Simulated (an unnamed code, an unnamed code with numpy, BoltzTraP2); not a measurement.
# What limits the mobility in NaLuSe2 (invented, CuAu-ordered zincblende type)

Wanted: Fröhlich constants, polaron energies and a first estimate of mobilities in NaLuSe2 (invented, CuAu-ordered zincblende type). The cell was relaxed beforehand at this level; its volume lies 16.8 % under that of the starting entry.

Calculated with the unnamed code; DFT PBEsol, scalar-relativistic, plane waves, PAW.

## 1. Set-up

It takes space group P-4m2 (No. 115, tetragonal). The conventional cell has a = 4.315 Å, b = 4.315 Å, c = 6.851 Å, α = 90.00°, β = 90.00°, γ = 90.00°. Na has 4 Se at 2.86 Å nearest. Nearest to Lu lie 4 Se at 2.65 Å. Se has 2 Lu at 2.65 Å and 2 Na at 2.86 Å nearest. Farther neighbours and most contacts between anions are not listed.

Coordinates:

```cif
data_structure
_symmetry_space_group_name_H-M 'P 1'
_symmetry_Int_Tables_number 1
_cell_length_a 4.3146
_cell_length_b 4.3146
_cell_length_c 6.8505
_cell_angle_alpha 90.000
_cell_angle_beta 90.000
_cell_angle_gamma 90.000
_cell_volume 127.53
loop_
_atom_site_label
_atom_site_type_symbol
_atom_site_fract_x
_atom_site_fract_y
_atom_site_fract_z
_atom_site_occupancy
Na1 Na 0.00000 0.00000 0.00000 1
Lu2 Lu 0.50000 0.50000 0.50000 1
Se3 Se 0.00000 0.50000 0.27496 1
Se4 Se 0.50000 0.00000 0.72504 1
```

## 2. Tight relaxation

The runs that follow take small differences, which need a base closer to rest than an ordinary relaxation gives.

input.yaml reads:

```yaml
crystal:
  lattice:
    - [4.3145705579, 0.0, 0.0]
    - [0.0, 4.3145705579, 0.0]
    - [0.0, 0.0, 6.8505485307]
  atoms:
    - { symbol: Na, position: [0.0, 0.0, 0.0] }
    - { symbol: Lu, position: [0.5, 0.5, 0.5] }
    - { symbol: Se, position: [0.0, 0.5, 0.2749639394] }
    - { symbol: Se, position: [0.5, 0.0, 0.7250360606] }
kpoints:
  mp_grid: { grid: [6, 6, 4] }
hamiltonian:
  xc: pbesol
scf:
  occupations: { method: fixed }
output:
  forces: true
  stress: true
  eigenvalues: true
relax:
  adjacent_minimum: "off"
  f_tol: 0.001
  max_steps: 60
  cell: { stress_tol: 0.01 }
```

The run is started by

```console
> dft run input.yaml --threads 2 --pin off --max-ram 5120MiB --backend cpu --events-out ev --progress --plain --runs-dir out
```

Numbers of over 12 decimals in the logs are rounded to 6 here.

The program printed:

```text
Engine: dft, aarch64-unknown-linux-gnu
Pseudopotentials: kind: paw
Pseudopotential: Na, paw, valence charge 9, recommended cutoff 420 eV (normal), Na.paw
Pseudopotential: Lu, paw, valence charge 25, recommended cutoff 420 eV (normal), Lu.paw
Pseudopotential: Se, paw, valence charge 16, recommended cutoff 420 eV (normal), Se.paw
Functional definition: PBEsol
  exchange = pbesol_x
[...]
F+E_penalty+E_count = -26941.19628789 eV   max|allowed force component| = 5.246e-4 eV/Å   (the final SCF, on the basis selected at the relaxed cell)
  cell:  # Å, volume = 127.5265 Å³
    - [4.3145705579, 0.0, 0.0]
    - [0.0, 4.3145705579, 0.0]
    - [0.0, 0.0, 6.8505485307]
  atoms:
    - { symbol: Na, position: [0.0, 0.0, 0.0] }
    - { symbol: Lu, position: [0.5, 0.5, 0.500000] }
    - { symbol: Se, position: [0.0, 0.5, 0.274964] }
    - { symbol: Se, position: [0.5, 0.0, 0.725036] }
[key lines of the parts left out:]
SCF converged after 10 iterations
Free energy (F): -26941.196288 eV
Fermi energy:    4.527195 eV
P = ⅓ Tr σ = -0.0000 GPa (-0.000 kbar)
```

It took 28 s on 2 threads of Arm Neoverse V1, shared host; peak memory 0.44 GiB; 52 s of CPU time.

Little changed from the start: no atom moved by 0.005 Å and no cell edge by 0.1 %.

Numbers from this step:

```yaml
free_energy: -26941.1963 eV
pressure: -1.95e-5 GPa
energy_per_atom: -6735.2991 eV
volume_per_atom: 31.88 Å³
vbm_k: 0, 0, -0.5
cbm_k: 0, 0, 0
gap_on_the_ground_state_mesh: 2.642 eV
direct_gap_on_the_ground_state_mesh: 2.694 eV
```

## 3. Curvature at the band edges

The curvature is taken from levels at small steps around each extremum, in 13 directions and at two step lengths.

input.yaml, the sections that differ from step 2:

```yaml
scf:
  occupations: { method: gaussian, width: 0.01 }
  n_extra_bands: 10
output:
  eigenvalues: true
  eigenstates:
    kpoints:
      - [0.0, 0.0, 0.0]
      - [0.005493482, 0.0, 0.0]
      - [0.0, 0.005493482, 0.0]
      - [0.0, 0.0, 0.008722389]
      - [0.003884478, 0.003884478, 0.0]
      - [0.003884478, -0.003884478, 0.0]
      - [0.003884478, 0.0, 0.006167661]
      - [0.003884478, 0.0, -0.006167661]
      [... 204 more points cut here ...]
checkpoint:
  read: start.run
  write: ck
  compress: false
  write_wavefunctions: false
  write_every: 100000
# crystal, kpoints, hamiltonian: as in step 2
# relax: removed
```

The program printed:

```text
Warning: checkpoint.read: basis.xc_grid differs: saved 2, current 1 (points along each axis for each point of the dense box; where the key is left out runs that use forces, runs that use the stress, dielectric runs by a finite field, finite-displacement phonons, runs of phonons.displacement_patterns under a GGA or a meta-GGA, phonons by method: dfpt, dielectric runs by the response, runs on support functions, runs on [...]
[...]
--- Band table (eV; the first three rows and the last of 30) ---
  k-point 0: bands = [... 29 lower, 3.4159, 3.4563, 4.4753, 4.4753, 7.1695, 8.1602, 8.1837, 9.0358, ... 6 higher]
  k-point 1: bands = [... 29 lower, 3.3981, 3.3981, 4.5016, 4.5016, 7.4812, 8.2768, 8.5096, 9.0386, ... 6 higher]
  k-point 2: bands = [... 29 lower, 3.3811, 3.3811, 4.5272, 4.5272, 7.7171, 8.6337, 9.0413, 9.2346, ... 6 higher]
  k-point 29: bands = [... 29 lower, 3.2257, 3.6533, 3.8389, 3.8389, 7.4696, 7.4696, 9.1133, 9.1514, ... 6 higher]
[key lines of the parts left out:]
SCF converged after 2 iterations
Free energy (F): -26941.196289 eV
Fermi energy:    5.848349 eV
```

It took 87 s on 2 threads; peak memory 0.76 GiB.

Numbers from this step:

- gap: 2.642 eV
- least direct gap at the extrema: 2.694 eV

Principal masses from central differences at 0.008 and 0.03 1/Å; none where several bands meet, where no mass tensor could be fitted or where the gap at the point is too small for a parabola. Band extrema:

| band | point | k1 | k2 | k3 | valleys in the zone | degeneracy | E - E_VBM (eV) | direct gap there (eV) | m1 (m_e) | m2 (m_e) | m3 (m_e) | DOS mass of one valley (m_e) | conductivity mass (m_e) | non-parabolicity (1/eV) |
| --- | --- | --- | --- | --- | --- | --- | --- | --- | --- | --- | --- | --- | --- | --- |
| conduction | Γ | 0 | 0 | 0 | 1 | 1 | 2.642 | 2.694 | 0.296 | 0.296 | 0.489 | 0.35 | 0.341 | - |
| conduction | M | -0.5 | -0.5 | 0 | 1 | 2 | 2.748 | 3.249 | - | - | - | - | - | - |
| valence | Z | 0 | 0 | -0.5 | 1 | 2 | 0 | 3.19 | - | - | - | - | - | - |
| valence | M | -0.5 | -0.5 | 0 | 1 | 1 | -0.5011 | 3.249 | 0.956 | 6.85 | 6.85 | 3.55 | 2.24 | - |

The refined gap is 2.642 eV, within a few meV of the value on the ground-state mesh. Spin–orbit coupling is left out, and with these heavy atoms it can move the edges and change the masses.

## 4. Deformation potentials

Levels of different cells share no zero. Differences between bands need none; single edges are taken against the potential at the nuclei and a deep semicore band.

This step: DFT PBEsol, scalar-relativistic, plane waves, PAW (unnamed code with numpy post-processing).

Numbers from this step:

| Property | Result |
| --- | --- |
| modulus for uniform scaling (Voigt) | 29.1 GPa |
| conduction volume potential | -0.575 eV, from the deepest semicore band |
| valence volume potential | 1.853 eV, from the deepest semicore band |
| longitudinal constants | 44.7, 44.7, 38.9 GPa, along x, y and z of the run's Cartesian frame, ions relaxed |
| effective acoustic potentials | 0.69, 3.34 eV, electrons and holes, as the scattering model takes them: the volume part, with a shear part where a uniaxial potential or b and d were obtained; below cubic symmetry the r.m.s. over the strain directions that were run, each counted once |
| bulk modulus | 29.1 GPa |
| volume deformation potential of the gap | -2.428 eV, dE_gap/dlnV |
| pressure coefficient of the gap | 82.5 meV/GPa |

Central differences at +-0.005; hydro per unit volume strain; mean over a degenerate set; potential at the nuclei: smooth potential under a Gaussian of 0.2 Å, mean over atoms; neither reference gives absolute potentials. Deformation, by row:

| strain | band | point | kx (Å⁻¹) | ky (Å⁻¹) | kz (Å⁻¹) | dE/d(strain), from the electrostatic potential at the nuclei (eV) | the same from the deepest semicore band (eV) | lowest branch less the mean (eV) | highest branch less the mean (eV) |
| --- | --- | --- | --- | --- | --- | --- | --- | --- | --- |
| hydro | conduction | Γ | 0 | 0 | 0 | -1.396 | -0.575 | - | - |
| hydro | conduction | M | -0.728 | -0.728 | 0 | 1.494 | 2.315 | 0 | 0 |
| hydro | valence | Z | 0 | 0 | -0.459 | 1.032 | 1.853 | 0 | 0 |
| xx | conduction | Γ | 0 | 0 | 0 | -1.665 | -0.446 | - | - |
| xx | conduction | M | -0.728 | -0.728 | 0 | 0.988 | 2.206 | -0.727 | 0.727 |
| xx | valence | Z | 0 | 0 | -0.459 | 0.103 | 1.321 | -3.514 | 3.514 |
| zz | conduction | Γ | 0 | 0 | 0 | -0.852 | -0.864 | - | - |
| zz | conduction | M | -0.728 | -0.728 | 0 | 2.5 | 2.488 | 0 | 0 |
| zz | valence | Z | 0 | 0 | -0.459 | 2.886 | 2.874 | 0 | 0 |

One per cent more volume, by uniform scaling, moves the gap of 2.64 eV by -24 meV.

## 5. Zone-centre phonons and dielectric response

Polar scattering is set by the two dielectric constants and the longitudinal optical modes, which linear response at the zone centre gives.

This step: DFT PBEsol, scalar-relativistic, plane waves, PAW (unnamed code).

input.yaml, the sections that differ from step 3:

```yaml
scf:
  occupations: { method: fixed }
output:
  eigenvalues: true
phonons:
  method: dfpt
  dielectric: true
  rigid_motions: translations
# crystal, kpoints, hamiltonian: as in step 3
# checkpoint: removed
```

The program printed:

```text
[...]
Crystal: 4 atoms, lattice volume = 127.527 Å³
Basis set: ecut = 420 eV, 2495 PW (Γ), exchange–correlation on 60×60×96 points (8 copies of the dense FFT grid, shifted against one another)
Bands: 40, of which v1, the nominal top of the filled ones, is band 33 counted from 1 (32 counted from 0)
Symmetry: 8 space group operations
k-points: 76 of 144 (irreducible under 1 space group operation, time reversal used)
[...]
optical modes at Γ + LO–TO along q̂ = [1.0000, 0.0000, 0.0000]:
      ω (cm⁻¹)  modes    IR ((D/Å)²/amu)
[...]
optical modes at Γ + LO–TO along q̂ = [0.0000, 1.0000, 0.0000]:
      ω (cm⁻¹)  modes    IR ((D/Å)²/amu)
[...]
optical modes at Γ + LO–TO along q̂ = [0.0000, 0.0000, 1.0000]:
      ω (cm⁻¹)  modes    IR ((D/Å)²/amu)
[...]
159.77      1             0.0000
        184.49      1             0.0667
        191.75      2             6.9368
        230.16      1             3.7104
[key lines of the parts left out:]
SCF converged after 11 iterations
Free energy (F): -26941.196288 eV
Fermi energy:    4.527197 eV
```

Run time: 8.2 min. Hardware: 2 threads; peak memory 1.7 GiB.

Numbers from this step:

* point group: -42m

ε∞:

```
4.37 0.00 0.00
0.00 4.37 0.00
0.00 0.00 3.68
```

ε₀ (ions relaxed, fixed cell):

```
6.70 0.00 0.00
0.00 6.70 0.00
0.00 0.00 5.47
```

Born charge (rows field, columns displacement) (e), principal values of the symmetric part by kind of site:

| atom | atoms with these values | low | middle | high | mean |
| --- | --- | --- | --- | --- | --- |
| Na1 | 1 | 0.93 | 0.93 | 1.49 | 1.12 |
| Lu2 | 1 | 1.44 | 2.89 | 2.89 | 2.40 |
| Se3 | 2 | -2.74 | -1.47 | -1.08 | -1.76 |

In full for Lu2:

```
2.89 0.00 0.00
0.00 2.89 0.00
0.00 0.00 1.44
```

Transverse modes. Lines of the infrared spectrum (strongest = 100):

| position (cm⁻¹) | label | IR intensity ((D/A)^2/amu), degenerate modes summed, relative |
| --- | --- | --- |
| 44 | E | 0.0 |
| 152 | E | 30 |
| 160 | A1 | 0.0 |
| 180 | B2 | 21 |
| 192 | E | 100 |
| 194 | B2 | 33 |

No LO-TO term; unit eigenvectors of the mass-weighted matrix. The modes at Γ (shares of kinetic energy by element, %):

| mode | frequency (cm⁻¹) | symmetry | Na % | Lu % | Se % |
| --- | --- | --- | --- | --- | --- |
| 1 | 0.0 | - | 6 | 49 | 44 |
| 2 | 0.0 | - | 6 | 49 | 44 |
| 3 | 0.0 | - | 6 | 49 | 44 |
| 4 | 43.9 | E | 18 | 18 | 64 |
| 5 | 43.9 | E | 18 | 18 | 64 |
| 6 | 151.8 | E | 76 | 0 | 24 |
| 7 | 151.8 | E | 76 | 0 | 24 |
| 8 | 159.8 | A1 | 0 | 0 | 100 |
| 9 | 179.9 | B2 | 88 | 12 | 0 |
| 10 | 191.7 | E | 0 | 33 | 67 |
| 11 | 191.7 | E | 0 | 33 | 67 |
| 12 | 193.6 | B2 | 5 | 39 | 56 |

Displacements in mode 5 (43.9 cm⁻¹), the largest set to 1:
```
Na1  1.00  0.00  0.00
Lu2 -0.37  0.00  0.00
Se3 -0.42  0.00  0.00
Se4  0.95  0.00  0.00
```

Displacements in mode 9 (179.9 cm⁻¹), the largest set to 1:
```
Na1  0.00  0.00  1.00
Lu2  0.00  0.00 -0.13
Se3  0.00  0.00  0.00
Se4  0.00  0.00  0.00
```

The ions raise the dielectric constant from 4.14 to 6.29, as means over the axes. At Γ itself the modes leave out the LO-TO term; with it the longitudinal polar modes lie above their transverse partners.

## 6. Models fed with these numbers

The masses and dielectric data now enter closed formulas: Feynman's polaron for polar coupling, and, with the potentials and the stiffness, relaxation times for acoustic, polar and impurity scattering.

This step: DFT PBEsol, scalar-relativistic, plane waves, PAW (unnamed code with numpy post-processing).

Parabolic valleys; elastic rates added, polar scattering with in-scattering (Rode's ladder). Electrons at 300 K, model:

| n = N_ionised (cm^-3) | mobility (cm²/Vs) | \|S\| (uV/K) | conductivity (S/cm) | power factor (uW/cm K²) |
| --- | --- | --- | --- | --- |
| 1.00e15 | 113 | 937 | 0.0181 | 0.0158 |
| 1.00e16 | 110 | 741 | 0.176 | 0.0967 |
| 1.00e17 | 99.2 | 552 | 1.59 | 0.484 |
| 1.00e18 | 79.3 | 372 | 12.7 | 1.76 |
| 1.00e19 | 66.3 | 192 | 106 | 3.91 |
| 1.00e20 | 56.3 | 62 | 902 | 3.51 |

Isotropic Froehlich model, one effective LO mode; binding, v, w, mass and radius near 0 K, while the mobility takes v and w at 300 K. Polarons, by row:

| carrier | Froehlich alpha | alpha hw (meV) | Feynman binding energy (meV) | v | w | model mass v²/w² (band masses) | radius (Å) | Hellwarth mobility at 300 K (cm²/Vs) |
| --- | --- | --- | --- | --- | --- | --- | --- | --- |
| electron | 1.08 | 30 | 30.6 | 3.07 | 2.81 | 1.2 | 48.2 | 83.4 |
| hole | 3.71 | 103 | 110 | 3.55 | 2.37 | 2.25 | 7.08 | 1.99 |

300 K, model. The mobility, electron, mobility by carriers:

| carriers (cm^-3) | mobility, electron, mobility (cm²/Vs) |
| --- | --- |
| 1.0e15 | 113 |
| 1.0e16 | 110 |
| 1.0e17 | 99.2 |
| 1.0e18 | 79.3 |
| 1.0e19 | 66.3 |
| 1.0e20 | 56.3 |

Models at n = N_ionised = 1e16 cm^-3; no intervalley or optical deformation scattering. Electron mobility against temperature; values in cm²/Vs:

| temperature (K) | Hellwarth polaron | acoustic | polar optical | impurity | total |
| --- | --- | --- | --- | --- | --- |
| 100 | 424 | 4.0e5 | 1460 | 4760 | 864 |
| 150 | 187 | 2.2e5 | 411 | 7450 | 343 |
| 200 | 125 | 1.4e5 | 213 | 10400 | 196 |
| 300 | 83.4 | 77800 | 113 | 16800 | 110 |
| 400 | 67 | 50500 | 84.6 | 23900 | 83.3 |
| 500 | 57.9 | 36200 | 71.2 | 31600 | 70.6 |
| 700 | 47.6 | 21800 | 57.8 | 48200 | 57.5 |

Models at n = N_ionised = 1e16 cm^-3; no intervalley or optical deformation scattering. Hole mobility, Hellwarth polaron against temperature:

| temperature (K) | hole mobility, Hellwarth polaron (cm²/Vs) |
| --- | --- |
| 100 | 8.99 |
| 150 | 3.98 |
| 200 | 2.76 |
| 300 | 1.99 |
| 400 | 1.71 |
| 500 | 1.55 |
| 700 | 1.37 |

Formulas: α = (e²/4πε₀ħ)(1/ε∞ − 1/ε₀)√(m/2ħω) with the density-of-states mass of one valley; Feynman's variational v and w at temperature (Ōsaka), with Hellwarth's mobility on the conductivity mass; acoustic rate ∝ D² kT g(E)/C; Brooks–Herring impurities; elastic rates added at each energy, and the polar term solved with its in-scattering on Rode's ladder of energies E ± ħω; hydrogenic level 13.6 eV · m/ε₀² on the conductivity mass. The relaxation-time rows were computed again from the same inputs, since a first pass had left out the in-scattering and read low.

The models took:

| Property | Result |
| --- | --- |
| masses from | DFT PBEsol, scalar-relativistic, plane waves, PAW  |
| coupling from | DFT PBEsol, scalar-relativistic, plane waves, PAW  |
| ε∞ | 4.142  |
| ε static | 6.289  |
| LO energy | 27.87 meV, effective (Hellwarth-Biaggio B) |
| longitudinal modulus | 42.8 GPa |
| potential reference | deepest semicore band  |
| electron DOS mass | 0.35 m_e, one valley and band |
| electron conductivity mass | 0.341 m_e |
| electron valleys or bands | 1  |
| electron deformation potential | 0.69 eV (0.5 at least) |
| hole DOS mass | 4.15 m_e, one valley and band |
| hole conductivity mass | 2.35 m_e |
| hole valleys or bands | 2  |

## 7. Outcome

```json
{
 "electron polaron": "α = 1.08, binding 30.6 meV, Hellwarth mobility (polar modes) 83.4 cm²/Vs at 300 K",
 "hole polaron": "α = 3.71, binding 110 meV, Hellwarth mobility (polar modes) 1.99 cm²/Vs at 300 K",
 "electron mobility, model, 300 K, 1e17 cm⁻³": "99.2 cm²/Vs"
}
```

In words: The relaxation-time mobilities include in-scattering, computed again from the inputs after a first pass without it. Both carriers couple with intermediate strength, and form large polarons of raised mass. No relaxation-time mobility is given for the hole: its polar coupling is too strong for a scattering picture. The continuum model cannot tell whether a carrier traps itself on a few atoms, as holes do in many halides and oxides. Two models stand side by side: the polaron model dresses the carrier and counts polar modes alone, while the relaxation-time model keeps the bare mass and adds acoustic and impurity scattering, so their mobilities need not agree. Hellwarth's formula also reads low where kT is well under the phonon energy, by about 3kT/2ħω. For electrons at 300 K and 1e16 cm⁻³ the polar optical scattering limits the model's mobility. These are closed-form models on parabolic, isotropic bands, good for trends. They leave out intervalley, optical deformation and piezoelectric scattering, so where polar coupling is weak the mobilities can be several times too high, for holes up to ten times. The order of the valleys is fragile: by their volume potentials in PBEsol the M valley drops below the Γ valley at a volume change of about -3.7 %. Semilocal functionals usually give gaps that are too small, and light masses that are too light along with them. Spin–orbit coupling is left out, which can shift and split bands of the heavier elements. The structure was built on a prototype and is not known to exist; its stability against other structures was not tested.

[Launcher and loader lines and one remark on files are left out of these logs.]

[Logs are printed without paths, hosts, clocks, repeated set-up lines and the standing remarks that a program may print on its own settings, such as how far it seeks lower states.]

[Hosts, paths, dates, database ids (printed as entryN), source tags and the programs' standing remarks are cut or masked in the printed files.]
